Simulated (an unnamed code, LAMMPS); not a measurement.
# Glassy 25SiO2-50B2O3-12MgO-12CaO (mol %) (60 atoms): a short ab initio trajectory, part 4 of 4

Aim: follow glassy 25SiO2-50B2O3-12MgO-12CaO (mol %) (60 atoms) for a short time with forces from DFT, then look at structure and electrons in the last frame.

unnamed code; Kohn-Sham DFT, PBE, PAW (set soft_2), plane waves.

The cell: 4 Si, 16 B, 2 Mg, 2 Ca and 36 O. The quench rate of 10 K/ps is many orders above laboratory rates. The network of bonds at the start is that of the classical potential that made the cell. Only the Γ point is sampled, in a cell whose shortest periodic width is 9 Å.

So far, density (g/cm³): step 5 (distances and neighbours late in the run) 2.38.

### 8. Other settings

Changed here: magnetization.spin_polarized = true, scf.occupations.method = "methfessel_paxton", scf.occupations.width = 0.2 and starting moments = "other".

input.yaml

```yaml
crystal:
  lattice:
    - [8.84108, 0.0, 0.0]
    - [0.0, 8.84108, 0.0]
    - [0.0, 0.0, 8.84108]
  atoms:
    - { symbol: Si, position: [0.27352, 0.42133, 0.09069], spin: 0.2 }
    - { symbol: Si, position: [0.92517, 0.97321, 0.5887], spin: 0.2 }
    - { symbol: Si, position: [0.72587, 0.75233, 0.31086], spin: 0.2 }
    - { symbol: Si, position: [0.26621, 0.91611, 0.88216], spin: 0.2 }
    - { symbol: B, position: [0.52425, 0.34406, 0.90988], spin: 0.2 }
    - { symbol: B, position: [0.50297, 0.70237, 0.89098], spin: 0.2 }
    - { symbol: B, position: [0.66231, 0.42287, 0.67459], spin: 0.2 }
    - { symbol: B, position: [0.06491, 0.65132, 0.96096], spin: 0.2 }
    - { symbol: B, position: [0.13268, 0.15602, 0.07086], spin: 0.2 }
    - { symbol: B, position: [0.04936, 0.19084, 0.79744], spin: 0.2 }
    - { symbol: B, position: [0.9439, 0.65783, 0.53186], spin: 0.2 }
    - { symbol: B, position: [0.12395, 0.43709, 0.62598], spin: 0.2 }
    - { symbol: B, position: [0.61587, 0.94675, 0.54398], spin: 0.2 }
    - { symbol: B, position: [0.34236, 0.03977, 0.58488], spin: 0.2 }
    - { symbol: B, position: [0.07184, 0.00017, 0.31755], spin: 0.2 }
    - { symbol: B, position: [0.35218, 0.6146, 0.62256], spin: 0.2 }
    - { symbol: B, position: [0.78933, 0.62429, 0.84822], spin: 0.2 }
    - { symbol: B, position: [0.47105, 0.61855, 0.18067], spin: 0.2 }
    - { symbol: B, position: [0.29184, 0.77935, 0.35244], spin: 0.2 }
    - { symbol: B, position: [0.65138, 0.21787, 0.12903], spin: 0.2 }
    - { symbol: Mg, position: [0.74483, 0.43665, 0.35179], spin: 0.2 }
    - { symbol: Mg, position: [0.42704, 0.9616, 0.12538], spin: 0.2 }
    - { symbol: Ca, position: [0.42491, 0.32442, 0.42369], spin: 0.2 }
    - { symbol: Ca, position: [0.83137, 0.95867, 0.98214], spin: 0.2 }
    - { symbol: O, position: [0.19308, 0.27704, 0.16542], spin: 0.2 }
    - { symbol: O, position: [0.83691, 0.63939, 0.42111], spin: 0.2 }
    - { symbol: O, position: [0.44031, 0.85839, 0.92275], spin: 0.2 }
    - { symbol: O, position: [0.15255, 0.55038, 0.03954], spin: 0.2 }
    - { symbol: O, position: [0.03736, 0.21376, 0.95049], spin: 0.2 }
    - { symbol: O, position: [0.26029, 0.05374, 0.00451], spin: 0.2 }
    - { symbol: O, position: [0.04888, 0.06861, 0.17919], spin: 0.2 }
    - { symbol: O, position: [0.37273, 0.34166, 0.95125], spin: 0.2 }
    - { symbol: O, position: [0.55305, 0.35252, 0.75534], spin: 0.2 }
    - { symbol: O, position: [0.96684, 0.03587, 0.42821], spin: 0.2 }
    - { symbol: O, position: [0.96489, 0.79256, 0.60255], spin: 0.2 }
    - { symbol: O, position: [0.48347, 0.60426, 0.01414], spin: 0.2 }
    - { symbol: O, position: [0.81892, 0.82825, 0.18311], spin: 0.2 }
    - { symbol: O, position: [0.63969, 0.33125, 0.01279], spin: 0.2 }
    - { symbol: O, position: [0.61642, 0.07043, 0.0932], spin: 0.2 }
    - { symbol: O, position: [0.77033, 0.50914, 0.74741], spin: 0.2 }
    - { symbol: O, position: [0.25385, 0.97323, 0.70238], spin: 0.2 }
    - { symbol: O, position: [0.12165, 0.79418, 0.91189], spin: 0.2 }
    - { symbol: O, position: [0.28112, 0.47115, 0.61895], spin: 0.2 }
    - { symbol: O, position: [0.66128, 0.26177, 0.27492], spin: 0.2 }
    - { symbol: O, position: [0.63794, 0.4161, 0.52394], spin: 0.2 }
    - { symbol: O, position: [0.08466, 0.30524, 0.69486], spin: 0.2 }
    - { symbol: O, position: [0.74583, 0.98789, 0.61192], spin: 0.2 }
    - { symbol: O, position: [0.37302, 0.48626, 0.23079], spin: 0.2 }
    - { symbol: O, position: [0.62276, 0.60792, 0.25211], spin: 0.2 }
    - { symbol: O, position: [0.44548, 0.65242, 0.74048], spin: 0.2 }
    - { symbol: O, position: [0.62278, 0.85366, 0.42277], spin: 0.2 }
    - { symbol: O, position: [0.32247, 0.70203, 0.49129], spin: 0.2 }
    - { symbol: O, position: [0.01905, 0.52893, 0.56383], spin: 0.2 }
    - { symbol: O, position: [0.67644, 0.72704, 0.87866], spin: 0.2 }
    - { symbol: O, position: [0.29253, 0.11466, 0.4652], spin: 0.2 }
    - { symbol: O, position: [0.17978, 0.88256, 0.33459], spin: 0.2 }
    - { symbol: O, position: [0.91942, 0.61472, 0.92606], spin: 0.2 }
    - { symbol: O, position: [0.49095, 0.01246, 0.60445], spin: 0.2 }
    - { symbol: O, position: [0.97333, 0.06427, 0.74792], spin: 0.2 }
    - { symbol: O, position: [0.38539, 0.76504, 0.231], spin: 0.2 }
kpoints:
  mp_grid: { grid: [1, 1, 1] }
hamiltonian:
  xc: pbe
scf:
  occupations: { method: methfessel_paxton, width: 0.2 }
output:
  forces: true
  stress: true
  populations: true
  dos:
    method: { smearing: { sigma: 0.15 } }
    de: 0.1
    projected: { site_lists: { B: [B], Ca: [Ca], Mg: [Mg], O: [O], Si: [Si] } }
  eigenvalues: true
magnetization:
  spin_polarized: true
```

Started as:

```console
$ dft run input.yaml --threads 4 --pin off --max-ram 8192MiB --backend cpu --events-out ev --progress --plain --runs-dir out
```

Numbers of over 12 decimals in the logs are rounded to 6 here.

The program printed:

```text
[...]
Crystal: 60 atoms, lattice volume = 691.060 Å³
Basis set: ecut = 420 eV, 13517 PW (Γ), exchange–correlation on 120×120×120 points (8 copies of the dense FFT grid, shifted against one another)
Bands: 226, of which v1, the nominal top of the filled ones, is band 160 counted from 1 (159 counted from 0)
Symmetry: 1 space group operations
[...]
k-points: 1
[...]
Starting moments: Σ|m| = 12 μB on 60 of 60 sites
[...]
SCF iter   1: F=—  HF=-33033.388656 eV  |F-HF|=—  |Δ(HF+E_count)|=         —  Δρ=6.83e-2 (↑4.56e-2 ↓6.83e-2)  dr2=9.49e1  dr2_m=1.83e0  M=-0.000 μB ∫|m|=0.626 μB  β_m=0.30  ethr=3.10e-3  ⟨swp⟩=11.0  Hψ=2564  notcnv=0  defer=41
[...]
spin=Collinear: Resta preconditioning applied to the charge; magnetization (m = ρ↑ − ρ↓) channel mixes plain (no charge-response kernel on spin).
SCF iter   2: F=—  HF=-33012.533172 eV  |F-HF|=—  |Δ(HF+E_count)|=    2.09e1  S|Δr|=    0.00e0  Δρ=3.82e-2 (↑2.57e-2 ↓3.82e-2)  dr2=3.28e1  dr2_m=9.21e-1  M=0.000 μB ∫|m|=0.457 μB  β_m=0.30  ethr=3.10e-3  ⟨swp⟩=3.0  Hψ=866  notcnv=0  defer=110
[...]
SCF iter   7: F=—  HF=-33002.275896 eV  |F-HF|=—  |Δ(HF+E_count)|=   2.41e-2  S|Δr|=    0.00e0  Δρ=2.37e-3 (↑2.15e-3 ↓2.37e-3)  dr2=5.33e-3  dr2_m=3.09e-2  M=0.000 μB ∫|m|=0.118 μB  β_m=0.30  ethr=5.51e-6  ⟨swp⟩=3.5  Hψ=798  notcnv=0  defer=116
[...]
spin-set hold released at iteration 7 (site moments contracting): the magnetisation degrees of freedom join the quasi-Newton model from the next iteration; the mixer history was flushed
SCF iter   8: F=—  HF=-33002.284554 eV  |F-HF|=—  |Δ(HF+E_count)|=   8.66e-3  S|Δr|=    0.00e0  Δρ=1.68e-3 (↑1.57e-3 ↓1.68e-3)  dr2=3.20e-3  dr2_m=1.58e-2  M=0.000 μB ∫|m|=0.092 μB  β_m=0.65  ethr=1.67e-6  ⟨swp⟩=1.0  Hψ=336  notcnv=0  defer=116
[...]
SCF iter  15: F=-33002.296137 eV  HF=-33002.296137 eV  |F-HF|=4.07e-9  |Δ(HF+E_count)|=   1.37e-8  S|Δr|=    0.00e0  Δρ=7.25e-7 (↑7.25e-7 ↓6.53e-7)  dr2=1.06e-8  dr2_m=2.35e-10  M=0.000 μB ∫|m|=0.000 μB  ethr=1.34e-11  ⟨swp⟩=3.5  Hψ=1033  notcnv=0
WARN: the starting moments were not kept: the SCF closed with an absolute magnetisation of 4.5e-5 μB, where they sum to 12 μB in size (60 sites). That is at most 0.1 of that sum. Measured as dr2_m measures the in/out step, that magnetisation stands 5.1e-11 eV from none, [...]
SCF 1 converged in 15 iterations: F = -33002.296137 eV  dr2 = 1.06e-8
[...]
this state was not tested for a lower state beside it, because cold or Methfessel-Paxton smearing, or corrected tetrahedra, fill the levels in a way that the test cannot read (fill_not_monotonic; see scf.lower_state_search)
SCF converged after 15 iterations
Magnetization: 0.0000 μB (160.0000 up, 160.0000 down)
Absolute magnetization: 0.0000 μB (∫|ρ↑−ρ↓|, with the PAW one-centre terms)
[...]
Per-site moments (μB) at R_I (Å): [(1.9871575679844018e-7, 0.661242), (1.6647194904084394e-7, 0.646443), (2.2448734678090924e-7, 0.639436), (2.6876587471247573e-7, 0.671935), (1.3540465822049916e-7, 0.565934), [...]
Free energy (F): -33002.296137 eV
[...]
Internal energy: -33002.296137 eV  (E = F + TS)
E sigma→0 (E₀):  -33002.296137 eV
Fermi energy:    5.591603 eV
Step filling:    the computed levels leave a gap of 4.1205 eV = 20.6 smearing widths at the electron count; against every level under it full and every level over it empty, smearing changes F+E_penalty+E_count by +9.16e-45 meV and its σ→0 estimate by -4.79e-43 meV
[...]
--- Forces (eV/Å), atoms counted from 1 ---
  atom   1  Si     0.67871633    -0.42219089    -1.86303288
  atom   2  Si    -0.40754782    -0.55838369     1.85993596
  atom   3  Si     0.36409727    -0.48717731     0.08335506
  atom   4  Si    -0.17898946    -0.77112430    -2.37316176
  atom   5  B     -0.27728258     0.20662215    -0.17233000
  atom   6  B      1.08074598     0.64563253    -0.59851770
  atom   7  B     -0.66749349     0.99540477    -0.15482267
  atom   8  B      0.66679397     0.32054202    -0.23099161
  atom   9  B      0.31962575     0.17140003     1.17180947
  atom  10  B     -1.02879256     1.78688212    -0.51890616
  atom  11  B     -0.24790125     0.30408855    -0.05053064
  atom  12  B      1.35989061    -0.32445900     0.80292750
  atom  13  B     -0.44800341     0.80070390     0.26750474
  atom  14  B     -1.00347673    -0.64281701     0.14067986
[...]
atom  59  O     -0.05804266    -0.96323404    -0.90817908
  atom  60  O      1.31702810    -0.86416762    -1.16301539
  max |Σ_I F_I| component: 4.97e-5 eV/Å
--- Stress (GPa, compression-positive) ---
        2.219135       1.744112       0.199974
        1.744122       1.798631       1.142460
        0.199973       1.142461       0.081964
  P = ⅓ Tr σ = 1.3666 GPa (13.666 kbar)
--- Band table (eV) ---
[...]
--- Löwdin populations: 60 sites ---
  site symbol       q [e]    m [muB]
     0     Si      2.2498     0.0000
     1     Si      2.2138     0.0000
     2     Si      2.3213     0.0000
[...]
59      O      6.5463    -0.0000
  spilling = 0.010091 (of n_electrons = 320.000000)
```

Run time: 13 s. Hardware: 4 threads of Intel Xeon Platinum 8375C at 2.90GHz (Ice Lake), shared host; peak memory 1.2 GiB; 47 s of CPU time.

The program notes that starting moments were not kept and the stability of the SCF solution was not settled.

Forces differ from those of the single point at the last frame by 0.018 meV/Å r.m.s., 0.0023 % of their size. It took 13 s and 15 cycles; the reference's time can't be set against it, since the two runs asked for unlike analyses. The model changes along with numerical settings, so these numbers mix the two.

### 9. Summary of results

```
mean temperature, second half                                : 300.4 K
temperature swing, second half                               : 22.09 K
slope of the conserved energy against time, by least squares : -0.1188 meV/atom/ps
free energy per atom                                         : -550.0383 eV/atom
pressure                                                     : 1.367 GPa
r.m.s. force component                                       : 0.7831 eV/Å
gap (highest filled to lowest empty level)             : 4.121 eV
wall time of the 4 DFT runs                                  : 14 min
```

What this shows: Over the second half of 400 fs the temperature averages 300 K with swings of 22 K r.m.s. The conserved energy stays within 0.12 meV/atom, peak to peak. The count of bonds goes from 91 in the first frame to 86 in the last, by one set of cutoffs: 5 pairs passed out of them and 0 came within. The run spans 0.40 ps, too short for its means to be equilibrium values. Counting bonds as in the table, 81 % of B atoms have 3, 50 % of Ca atoms have 5 and as many 6, all Mg atoms have 4 and 61 % of O atoms have 2 bonded neighbours. 86 % of the oxygens bridge two formers (Si and B) and 14 % are non-bridging. Between filled and empty levels lie 4.12 eV (at Γ alone); a semilocal functional tends to put such gaps too low. In a disordered cell it changes from sample to sample, and tail or defect levels can set it.

Caveats: The starting topology of bonds comes from the classical model; in DFT 5 of its 91 bonded pairs passed out of the cutoffs and 0 came within them. The pressure of a single frame lacks the kinetic term, about 0.36 GPa here.

[Logs are printed without paths, hosts, clocks, repeated set-up lines and the standing remarks that a program may print on its own settings, such as how far it seeks lower states.]

[Hosts, paths, dates, database ids (printed as entryN), source tags and the programs' standing remarks are cut or masked in the printed files.]
